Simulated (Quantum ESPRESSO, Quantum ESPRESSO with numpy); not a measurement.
```xyz
4
Lattice="1.876 1.083 6.114 -1.876 1.083 6.114 0.000 -2.166 6.114" Properties=species:S:1:pos:R:3 pbc="T T T" subject="MgCdS2 (invented, alpha-NaFeO2 type): band edges, effective masses and transport" method="DFT PBEsol, scalar-relativistic, plane waves, GBRV ultrasoft pseudopotentials" program="Quantum ESPRESSO 7.5 and Quantum ESPRESSO with numpy post-processing" settings_of_one_run="cutoff 45 Ry, 9×9×9 k-mesh, fixed occupations, SCF threshold 1.00e-11 Ry" cost="7 runs, 21 min in all on 4 MPI ranks of Arm Neoverse V1, shared host (the runs of this entry)" notes="The structure was built from a prototype and need not be the compound’s stable phase. Semilocal functionals usually give gaps that are too small, and light masses that are too light along with them. Spin–orbit coupling is left out, which can shift and split bands of the heavier elements. The structure was built on a prototype and is not known to exist; its stability against other structures was not tested." gap="1.321 eV, indirect" valence_band_maximum="T" conduction_band_minimum="F" electron_masses_m="0.218, 0.251, 0.489" electron_valleys="3" hole_masses_along_100_from_the_top_branch_down_m="7.01, 0.271" hole_masses_along_001_from_the_top_branch_down_m="2.27, 2.27" seebeck_coefficient_at_300_k_n_type_1e19_cm_minus3_x_y_z="-240, -240, -240 µV/K" seebeck_coefficient_at_300_k_p_type_1e19_cm_minus3_x_y_z="529, 529, 534 µV/K"
Mg    0.000    0.000    0.000
Cd    0.000    0.000    9.171
S     0.000    0.000    4.655
S     0.000    0.000   13.687
```

[Launcher and loader lines and one remark on files are left out of these logs.]

[Logs are printed without paths, hosts, clocks, repeated set-up lines and the standing remarks that a program may print on its own settings, such as how far it seeks lower states.]

[Hosts, paths, dates, database ids (printed as entryN), source tags and the programs' standing remarks are cut or masked in the printed files.]
